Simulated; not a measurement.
# Phonon-limited resistivity of AlAu in the L11 ordering, part 3 of 5

Each step names its level of theory.

So far. Step 3 (Relaxing tightly for phonons): The largest force is now zero by symmetry and the largest stress component 1.1e-4 GPa, small enough for phonons. Step 4 (Phonons: q 2×2×2, k 6×6×6): Among the solved wavevectors the lowest mode, translations apart, is 44.3 cm⁻¹, so these are real on this k mesh. The relaxed cell has a = 3.162, c = 12.045 Å (conventional setting).

The structure was built from a prototype and need not be the compound's stable phase.

### 5. Resistivity: q 2×2×2, k 6×6×6, scattering 12×12×12

Level of this step: DFT PBE, scalar-relativistic, plane waves, PAW.

A first run on coarse meshes.

Contents of input.yaml:

```yaml
crystal:
  lattice:
    - [3.8088469619, 1.5727054072, 1.5727054072]
    - [1.5727054072, 3.8088469619, 1.5727054072]
    - [1.5727054072, 1.5727054072, 3.8088469619]
  atoms:
    - { symbol: Al, position: [0.0, 0.0, 0.0] }
    - { symbol: Au, position: [0.5, 0.5, 0.5] }
kpoints:
  mp_grid: { grid: [6, 6, 6] }
hamiltonian:
  xc: pbe
scf:
  occupations: { method: methfessel_paxton, width: 0.2 }
output:
  eigenvalues: true
phonons:
  method: dfpt
  qmesh: [2, 2, 2]
  temperatures: { t_max: 1000, t_step: 50 }
  qpath:
    path:
      - [[0.0, 0.0, 0.0], [0.5, 0.5, 0.5], [0.79886853, 0.20113147, 0.5]]
      - [[0.5, -0.20113147, 0.20113147], [0.5, 0.0, 0.0], [0.0, 0.0, 0.0], [0.35056573, -0.35056573, 0.0]]
      - [[0.64943427, 0.0, 0.35056573], [0.5, 0.0, 0.5], [0.0, 0.0, 0.0]]
    npoints: 10
  electrical_resistivity:
    mesh: [12, 12, 12]
    temperatures: [20.0, 50.0, 77.0, 100.0, 150.0, 200.0, 300.0, 400.0, 600.0, 800.0]
  electron_occupations: "off"
```

The run is started by

```
dft run input.yaml --threads 4 --pin off --max-ram 8192MiB --backend cpu --events-out ev --progress --plain --runs-dir out
```

Numbers of over 12 decimals in the logs are rounded to 6 here.

Output:

```text
[...]
Crystal: 2 atoms, lattice volume = 34.774 Å³
Basis set: ecut = 420 eV, 673 PW (Γ), exchange–correlation on 60×60×60 points (8 copies of the dense FFT grid, shifted against one another)
Bands: 15, of which v1, the nominal top of the filled ones, is band 11 counted from 1 (10 counted from 0)
Symmetry: 12 space group operations
k-points: 32 of 216
[...]
SCF iter   1: F=—  HF=-13687.435874 eV  |F-HF|=—  |Δ(HF+E_count)|=         —  Δρ=3.45e-3  dr2=7.97e-3  ethr=1.77e-3  ⟨swp⟩=4.3  Hψ=2181  notcnv=0
[...]
SCF iter   9: F=-13687.434115 eV  HF=-13687.434115 eV  |F-HF|=9.09e-12  |Δ(HF+E_count)|=  5.46e-12  S|Δr|=    0.00e0  Δρ=2.95e-8  dr2=2.61e-13  ethr=1.00e-12  ⟨swp⟩=5.1  Hψ=1791  notcnv=0
SCF 1 converged in 9 iterations: F = -13687.434115 eV  dr2 = 2.61e-13
[...]
SCF iter   2: F=-13687.434115 eV  HF=-13687.434115 eV  |F-HF|=1.82e-12  |Δ(HF+E_count)|=   1.82e-8  S|Δr|=    0.00e0  Δρ=7.94e-8  dr2=1.02e-12  ethr=1.00e-12  ⟨swp⟩=5.8  Hψ=1963  notcnv=0
SCF 2 converged in 2 iterations: F = -13687.434115 eV  dr2 = 1.02e-12
[...]
SCF iter   1: F=—  HF=-13687.435874 eV  |F-HF|=—  |Δ(HF+E_count)|=         —  Δρ=3.45e-3  dr2=7.97e-3  ethr=1.77e-3  ⟨swp⟩=4.3  Hψ=2181  notcnv=0
[...]
SCF iter   9: F=-13687.434115 eV  HF=-13687.434115 eV  |F-HF|=5.46e-12  |Δ(HF+E_count)|=  5.46e-12  S|Δr|=    0.00e0  Δρ=2.99e-8  dr2=2.72e-13  ethr=1.00e-12  ⟨swp⟩=2.0  Hψ=940  notcnv=0
SCF 3 converged in 9 iterations: F = -13687.434115 eV  dr2 = 2.72e-13
[...]
SCF converged after 9 iterations
[...]
Free energy (F): -13687.434115 eV
[...]
Internal energy: -13687.433913 eV  (E = F + TS)
E sigma→0 (E₀):  -13687.434065 eV
Entropy (-TS):   -0.000203 eV (-0.101 meV/atom)
Fermi energy:    13.728711 eV
[...]
--- Band table (eV; the first three rows and the last of 32) ---
  k-point 0: bands = [... 7 lower, 9.0638, 9.6227, 9.6227, 12.9401, 16.9096, 22.3890, 22.3890, 25.6717]
  k-point 1: bands = [... 7 lower, 9.0884, 9.3628, 9.5586, 13.7349, 17.4476, 19.3098, 21.7721, 23.3015]
  k-point 2: bands = [... 7 lower, 9.2476, 9.2483, 10.2567, 14.0130, 16.0291, 19.3337, 20.8297, 21.2300]
  k-point 31: bands = [... 7 lower, 9.0267, 9.0267, 9.7374, 9.7374, 22.4279, 23.3509, 23.3509, 23.9734]
[...]
ASR residual: 5.531e-6 → 0.000e0 eV/Å²; symmetrization residual: 3.343e-7 eV/Å²
  ASR residual per site (eV/Å²): 5.53e-6 3.07e-6
  Γ frequencies (cm⁻¹): 0.00 0.00 0.00 141.16 141.16 233.17
--- Phonons (arbitrary-q DFPT): 4 irreducible q on the 2×2×2 mesh ---
[...]
interpolated dispersion: 73 rows × 6 modes
[...]
--- Electrical resistivity: potentials and phonons of a 2×2×2 supercell ---
  scattering by harmonic phonons alone, with no dipole-dipole term; scattering by other electrons, impurities, surfaces and spin disorder is left out, and so is spin–orbit coupling
  the resistivity is that of a variational response, whose dependence on the energy is improved iteratively
  at the Fermi level of each mesh (of a tensor a third of its trace):
           mesh   spin    states/(eV spin)  plasma energy (eV)         λ      λ_tr    ħω_log (meV)
       12×12×12                     0.3578              8.6239    0.5668    0.5704          10.864
          6×6×6                     0.3307              8.0723    0.5304    0.5534          10.944
          3×3×3                     1.0432              6.7009    1.0836    1.5529           9.049
  resistivity on the deck's mesh, µΩ·cm:
     T (K)       trace/3  mesh converged            xx            yy            zz    lowest order   relaxation time
     20.00     9.9722e-2              no     9.9722e-2     9.9722e-2     9.9722e-2       1.4118e-1         1.0094e-1
     50.00     8.3037e-1              no     8.3037e-1     8.3037e-1     8.3037e-1       9.0371e-1         7.7362e-1
     77.00      1.6559e0              no      1.6559e0      1.6559e0      1.6559e0        1.7474e0          1.5670e0
    100.00      2.4169e0              no      2.4169e0      2.4169e0      2.4169e0        2.5142e0          2.3191e0
    150.00      4.0889e0              no      4.0889e0      4.0889e0      4.0889e0        4.1933e0          3.9903e0
    200.00      5.7240e0              no      5.7240e0      5.7240e0      5.7240e0        5.8426e0          5.6255e0
    300.00      8.9101e0              no      8.9101e0      8.9101e0      8.9101e0        9.0721e0          8.8022e0
    400.00      1.2047e1              no      1.2047e1      1.2047e1      1.2047e1        1.2259e1          1.1922e1
    600.00      1.8290e1              no      1.8290e1      1.8290e1      1.8290e1        1.8608e1          1.8122e1
    800.00      2.4559e1              no      2.4559e1      2.4559e1      2.4559e1        2.4986e1          2.4340e1
  mean free path at 20 K (of a tensor a third of its trace): 1016 nm by what each carries, 812 by the Fermi surface alone
[...]
Hall coefficient in a weak field at 800 K (a third of the trace): (none: it, or that of a finer mesh, parts from a neighbouring mesh's by over half of the finer one's) (as a tensor it moves by 58.5 % between the two finest meshes); by each state's relaxation time: -8.091e-11 m³/C; by a constant relaxation time: -6.437e-11 m³/C
  the resistivity times a path that all electrons share, by the Fermi surface of the deck's mesh alone (a third of the trace): 7.955e-16 Ω·m²
  not converged in the mesh (λ; λ_tr; the resistivity at 20 K by 23.26 %; the resistivity at 50 K by 26.13 %; the resistivity at 77 K by 25.35 %; the resistivity at 100 K by 24.94 %; the resistivity at 150 K by 24.61 %; the resistivity at 200 K by 24.54 %; the resistivity at 300 K by 24.54 %; the resistivity at 400 K by 24.55 %; the resistivity at 600 K by 24.64 %; the resistivity at 800 K by 24.84 %): between neighb [...]
  vibrations of 8 cells: unjudged by the run; compare a larger repeat
  the changes of the potential over all sites missed a rigid shift's by 0.00 % (the site terms' by 0.02 %)
  between the force constants' wavevectors the phonons are obtained by Fourier interpolation alone: phonons.electron_occupations is off
```

Wall time 47 s (4 threads of Arm Neoverse V2, shared host); peak memory 0.65 GiB; 3 min of CPU time.

Numbers from this step:

```
resistivity at 300 K                 : 8.91 μΩ cm, mean of the axes
coupling constant λ                  : 0.5668
density of states at the Fermi level : 0.3578 states/eV a spin and cell
log mean phonon energy ħω_log        : 10.86 meV
transport coupling constant λ_tr     : 0.5704, 0.5704, 0.5704 (xx, yy, zz)
Drude plasma energy                  : 8.624, 8.624, 8.624 eV (xx, yy, zz)
resistivity times mean free path     : 7.955, 7.955, 7.955 × 10⁻¹⁶ Ω m² (xx, yy, zz)
second-moment phonon energy ħω₂      : 16.68 meV, from the broadened α²F curve
coupling λ by branch                 : 0.148, 0.128, 0.0647, 0.0497, 0.141, 0.0356 (branches by rank of frequency)
```

Solved on the 2×2×2 mesh alone; all other wavevectors are interpolated. The phonon branches at the labelled points (cm⁻¹):

| point | branch 1 | branch 2 | branch 3 | branch 4 | branch 5 | branch 6 |
| --- | --- | --- | --- | --- | --- | --- |
| Γ | 0 | 0 | 0 | 141 | 141 | 233 |
| halfway | 37 | 37 | 67 | 146 | 146 | 254 |
| T | 50 | 50 | 89 | 152 | 152 | 275 |
| halfway | 53 | 54 | 74 | 158 | 192 | 260 |
| H2 | 55 | 58 | 79 | 184 | 206 | 250 |
| jump to H0 | 55 | 58 | 79 | 184 | 206 | 250 |
| halfway | 60 | 61 | 91 | 180 | 206 | 256 |
| L | 59 | 68 | 98 | 160 | 215 | 261 |
| halfway | 46 | 55 | 73 | 149 | 180 | 246 |
| Γ | 0 | 0 | 0 | 141 | 141 | 233 |
| halfway | 34 | 63 | 82 | 158 | 187 | 246 |
| S0 | 53 | 63 | 78 | 188 | 203 | 250 |
| jump to S2 | 53 | 63 | 78 | 188 | 203 | 250 |
| halfway | 54 | 57 | 58 | 167 | 216 | 246 |
| F | 44 | 50 | 58 | 156 | 220 | 244 |
| halfway | 31 | 42 | 76 | 151 | 184 | 245 |
| Γ | 0 | 0 | 0 | 141 | 141 | 233 |

The phonon branches as a text plot (rows in cm⁻¹; labels by their first letter):

```
    269 |    ******
    258 |   *      ***    ********              *
    246 |  *          ****        ***       **** *************
    235 |**                          *******                  ***
    223 |                                             ***
    212 |             **    *****                  ***   **
    200 |           **  ****     *            *****        *
    189 |          *    ***       *          *  ***         *
    177 |         *    *   *       *        *  *   *
    166 |       **  ***     **      *     **  *     **       *
    155 |    *******          ****** *   *  **        ******* *
    143 |****                       ********                 ****
    132 |
    120 |
    109 |
     97 |                   *****
     86 |    *****       ***     **          *****
     74 |   *     *******          *        *     **      ****
     63 |               *********** *     ** *************    *
     52 |  *  ************       ****     ***   ***********
     40 |   **                      *    *   ***      ******** *
     29 | **                         *   *  *               *** *
     17 |**                          ** ****                  **
      6 |*                            ***                       *
         Γ     T       H|H    L        Γ         S|S   F        Γ
```

The Eliashberg function α²F has structure finer than the step of the table below, so its rows give means over 1 meV, whole bins alone (the curve runs from 0.133 to 33.9 meV). Peaks (meV: height): α²F 7.1: 0.403, 25.7: 0.577, 31.3: 0.293; α²F tr 7.1: 0.469, 19.6: 0.241, 25.7: 0.476, 31.3: 0.255.

The Eliashberg function α²F by phonon energy; means over each step:

| phonon energy (meV) | α²F | α²F tr |
| --- | --- | --- |
| 1 | 4.3e-4 | 1.9e-4 |
| 2 | 0.00661 | 0.00378 |
| 3 | 0.0197 | 0.0155 |
| 4 | 0.0415 | 0.0402 |
| 5 | 0.0865 | 0.0979 |
| 6 | 0.214 | 0.254 |
| 7 | 0.342 | 0.391 |
| 8 | 0.196 | 0.208 |
| 9 | 0.103 | 0.127 |
| 10 | 0.0811 | 0.0962 |
| 11 | 0.0427 | 0.0483 |
| 12 | 0.00592 | 0.00683 |
| 13 | 0 | 0 |
| 14 | 0 | 0 |
| 15 | 0 | 0 |
| 16 | 0 | 0 |
| 17 | 2.7e-4 | 2.2e-4 |
| 18 | 0.0263 | 0.0230 |
| 19 | 0.123 | 0.125 |
| 20 | 0.201 | 0.194 |
| 21 | 0.167 | 0.143 |
| 22 | 0.171 | 0.143 |
| 23 | 0.185 | 0.155 |
| 24 | 0.197 | 0.163 |
| 25 | 0.446 | 0.363 |
| 26 | 0.533 | 0.434 |
| 27 | 0.184 | 0.144 |
| 28 | 4.7e-4 | 3.8e-4 |
| 29 | 0.00844 | 0.00708 |
| 30 | 0.0613 | 0.0576 |
| 31 | 0.242 | 0.221 |
| 32 | 0.185 | 0.141 |
| 33 | 0.0536 | 0.0370 |

The crystal's axes do not lie along x, y and z, so these columns mix them; the principal values at 300 K are 7.38, 9.68 and 9.68 μΩ cm. Resistivity, by row:

| T (K) | ρ_xx (μΩ cm) | ρ_yy | ρ_zz | ρ by Ziman's lowest order, mean | ρ by relaxation times, mean | within 2 % of the coarser mesh |
| --- | --- | --- | --- | --- | --- | --- |
| 20 | 0.09972 | 0.09972 | 0.09972 | 0.1412 | 0.1009 | no |
| 50 | 0.8304 | 0.8304 | 0.8304 | 0.9037 | 0.7736 | no |
| 77 | 1.656 | 1.656 | 1.656 | 1.747 | 1.567 | no |
| 100 | 2.417 | 2.417 | 2.417 | 2.514 | 2.319 | no |
| 150 | 4.089 | 4.089 | 4.089 | 4.193 | 3.99 | no |
| 200 | 5.724 | 5.724 | 5.724 | 5.843 | 5.625 | no |
| 300 | 8.91 | 8.91 | 8.91 | 9.072 | 8.802 | no |
| 400 | 12.05 | 12.05 | 12.05 | 12.26 | 11.92 | no |
| 600 | 18.29 | 18.29 | 18.29 | 18.61 | 18.12 | no |
| 800 | 24.56 | 24.56 | 24.56 | 24.99 | 24.34 | no |

Some points of the scattering mesh along the symmetry lines, up to three branches each (those of largest λ), at most 39 rows; the frequencies are those of the scattering step, which can differ from the solved and plainly interpolated ones; single rows converge slowly. Mode couplings:

| q1 | q2 | q3 | branch | ħω (meV) | λ_q | half width (meV) |
| --- | --- | --- | --- | --- | --- | --- |
| 0.1667 | 0.1667 | 0.1667 | 1 | 3.26 | 0.215 | 0.00257 |
| 0.1667 | 0.1667 | 0.1667 | 2 | 3.26 | 0.215 | 0.00257 |
| 0.1667 | 0.1667 | 0.1667 | 3 | 6.07 | 0.0666 | 0.00276 |
| 0.3333 | 0.3333 | 0.3333 | 1 | 5.46 | 0.208 | 0.00697 |
| 0.3333 | 0.3333 | 0.3333 | 2 | 5.46 | 0.208 | 0.00697 |
| 0.3333 | 0.3333 | 0.3333 | 6 | 32.76 | 0.0495 | 0.0597 |
| 0.5 | 0 | 0 | 1 | 7.34 | 0.102 | 0.00619 |
| 0.5 | 0 | 0 | 2 | 8.4 | 0.0712 | 0.00565 |
| 0.5 | 0 | 0 | 5 | 26.64 | 0.212 | 0.169 |
| 0.3333 | 0 | 0 | 1 | 6.65 | 0.122 | 0.00606 |
| 0.3333 | 0 | 0 | 2 | 7.81 | 0.0858 | 0.00588 |
| 0.3333 | 0 | 0 | 5 | 24.56 | 0.237 | 0.161 |
| 0.1667 | 0 | 0 | 1 | 4.21 | 0.282 | 0.00562 |
| 0.1667 | 0 | 0 | 3 | 6.67 | 0.149 | 0.00743 |
| 0.1667 | 0 | 0 | 5 | 19.98 | 0.215 | 0.0964 |
| 0.3333 | 0 | 0.3333 | 1 | 4.7 | 0.185 | 0.00459 |
| 0.3333 | 0 | 0.3333 | 2 | 5.9 | 0.141 | 0.0055 |
| 0.3333 | 0 | 0.3333 | 5 | 25.29 | 0.117 | 0.084 |
| 0.1667 | 0 | 0.1667 | 1 | 2.65 | 0.418 | 0.00331 |
| 0.1667 | 0 | 0.1667 | 2 | 4.02 | 0.188 | 0.00341 |
| 0.1667 | 0 | 0.1667 | 5 | 20.07 | 0.129 | 0.0583 |

Largest shares of lambda; single rows converge slowly. Strongest modes:

| q1 | q2 | q3 | star | branch | ħω (meV) | λ_q | half width (meV) |
| --- | --- | --- | --- | --- | --- | --- | --- |
| 0 | 0.08333 | 0.08333 | 6 | 1 | 1.368 | 0.7879 | 0.001658 |
| 0.08333 | 0.1667 | 0.25 | 12 | 1 | 3.754 | 0.3359 | 0.005322 |
| 0 | 0.08333 | 0.1667 | 12 | 1 | 2.996 | 0.3305 | 0.003334 |
| 0 | 0.1667 | -0.25 | 12 | 5 | 24.41 | 0.279 | 0.1869 |
| 0.08333 | 0.25 | -0.08333 | 12 | 5 | 23.01 | 0.2603 | 0.1549 |
| 0.08333 | 0.1667 | -0.25 | 12 | 5 | 25.37 | 0.2556 | 0.1848 |
| 0.08333 | 0.1667 | 0.1667 | 6 | 1 | 2.088 | 0.5109 | 0.002505 |
| 0.08333 | 0.1667 | -0.1667 | 12 | 5 | 23.53 | 0.2548 | 0.1586 |

300 K. The cumulative share of the conductivity, along x by mean free path:

| mean free path (nm) | cumulative share of the conductivity, along x |
| --- | --- |
| 3.98 | 0.00331 |
| 4.47 | 0.00393 |
| 5.01 | 0.00559 |
| 5.62 | 0.0184 |
| 6.31 | 0.0468 |
| 7.08 | 0.0985 |
| 7.94 | 0.234 |
| 8.91 | 0.432 |
| 10 | 0.609 |
| 11.2 | 0.806 |
| 12.6 | 0.883 |
| 14.1 | 0.961 |
| 15.8 | 0.999 |

Resistivity by mesh:

| mesh | T (K) | mean rho (μΩ cm) |
| --- | --- | --- |
| 12x12x12 | 20 | 0.09972 |
| 12x12x12 | 300 | 8.91 |
| 12x12x12 | 800 | 24.56 |
| 6x6x6 | 20 | 0.1084 |
| 6x6x6 | 300 | 9.82 |
| 6x6x6 | 800 | 27.15 |
| 3x3x3 | 20 | 0.4973 |
| 3x3x3 | 300 | 28.69 |
| 3x3x3 | 800 | 56.3 |

No LO-TO term; unit eigenvectors of the mass-weighted matrix. Modes at Γ, with each element's share of the kinetic energy:

| mode | frequency (cm⁻¹) | symmetry | Al % | Au % |
| --- | --- | --- | --- | --- |
| 1 | 0.0 | unnamed | 12 | 88 |
| 2 | 0.0 | unnamed | 12 | 88 |
| 3 | 0.0 | unnamed | 12 | 88 |
| 4 | 141.2 | Eu | 88 | 12 |
| 5 | 141.2 | Eu | 88 | 12 |
| 6 | 233.2 | A2u | 88 | 12 |

Displacements in mode 5 (141.2 cm⁻¹), the largest set to 1:
```
Al1  1.00 -0.50 -0.50
Au2 -0.14  0.07  0.07
```

Displacements in mode 6 (233.2 cm⁻¹), the largest set to 1:
```
Al1  1.00  1.00  1.00
Au2 -0.14 -0.14 -0.14
```

Phonopy on the run's constants, 21x21x21 mesh, Gaussian sigma 2.2 cm⁻¹. Modes against wavenumber; read off at these points; values in 1/cm⁻¹/cell:

| wavenumber (cm⁻¹) | Al | Au |
| --- | --- | --- |
| -10.0 | 0 | 0 |
| 0.0 | 1.0e-5 | 5.0e-5 |
| 10.0 | 8.6e-5 | 6.7e-4 |
| 20.0 | 3.4e-4 | 0.00293 |
| 30.0 | 8.5e-4 | 0.00852 |
| 40.0 | 0.00183 | 0.0226 |
| 50.0 | 0.00419 | 0.0707 |
| 56.6 | 0.00495 | 0.100 |
| 60.0 | 0.00356 | 0.0792 |
| 70.0 | 0.0011 | 0.0351 |
| 80.0 | 8.9e-4 | 0.0358 |
| 90.0 | 2.8e-4 | 0.0196 |
| 100.0 | 2.1e-6 | 5.9e-4 |
| 110.0 | 0 | 0 |
| 120.0 | 0 | 0 |
| 130.0 | 0 | 0 |
| 140.0 | 0.00193 | 2.1e-4 |
| 150.0 | 0.0257 | 0.00147 |
| 157.6 | 0.0528 | 0.00284 |
| 160.0 | 0.0457 | 0.00228 |
| 170.0 | 0.0223 | 9.5e-4 |
| 180.0 | 0.0166 | 6.0e-4 |
| 190.0 | 0.0134 | 4.1e-4 |
| 200.0 | 0.0229 | 5.8e-4 |
| 207.1 | 0.035 | 0.00108 |
| 210.0 | 0.0336 | 0.00105 |
| 220.0 | 0.00752 | 2.8e-4 |
| 230.0 | 1.3e-4 | 1.3e-5 |
| 240.0 | 0.00826 | 6.8e-4 |
| 250.0 | 0.0618 | 0.00382 |
| 260.0 | 0.0223 | 6.3e-4 |
| 270.0 | 0.00322 | 3.9e-5 |
| 280.0 | 1.4e-5 | 0 |
| 290.0 | 0 | 0 |

The crystal's axes are tilted against x, y and z, so components by x, y and z mix them. Some states were left unconverged by the eigensolver. By its own test the run is not converged in the mesh. λ = 0.567 and 8.91 μΩ cm at 300 K. The run's own test puts 25 % between its two finest meshes on the component of the resistivity at 300 K that moves most, so it is not converged.

[end of part 3 of 5]

[Logs are printed without paths, hosts, clocks, repeated set-up lines and the standing remarks that a program may print on its own settings, such as how far it seeks lower states.]

[Hosts, paths, dates, database ids (printed as entryN), source tags and the programs' standing remarks are cut or masked in the printed files.]
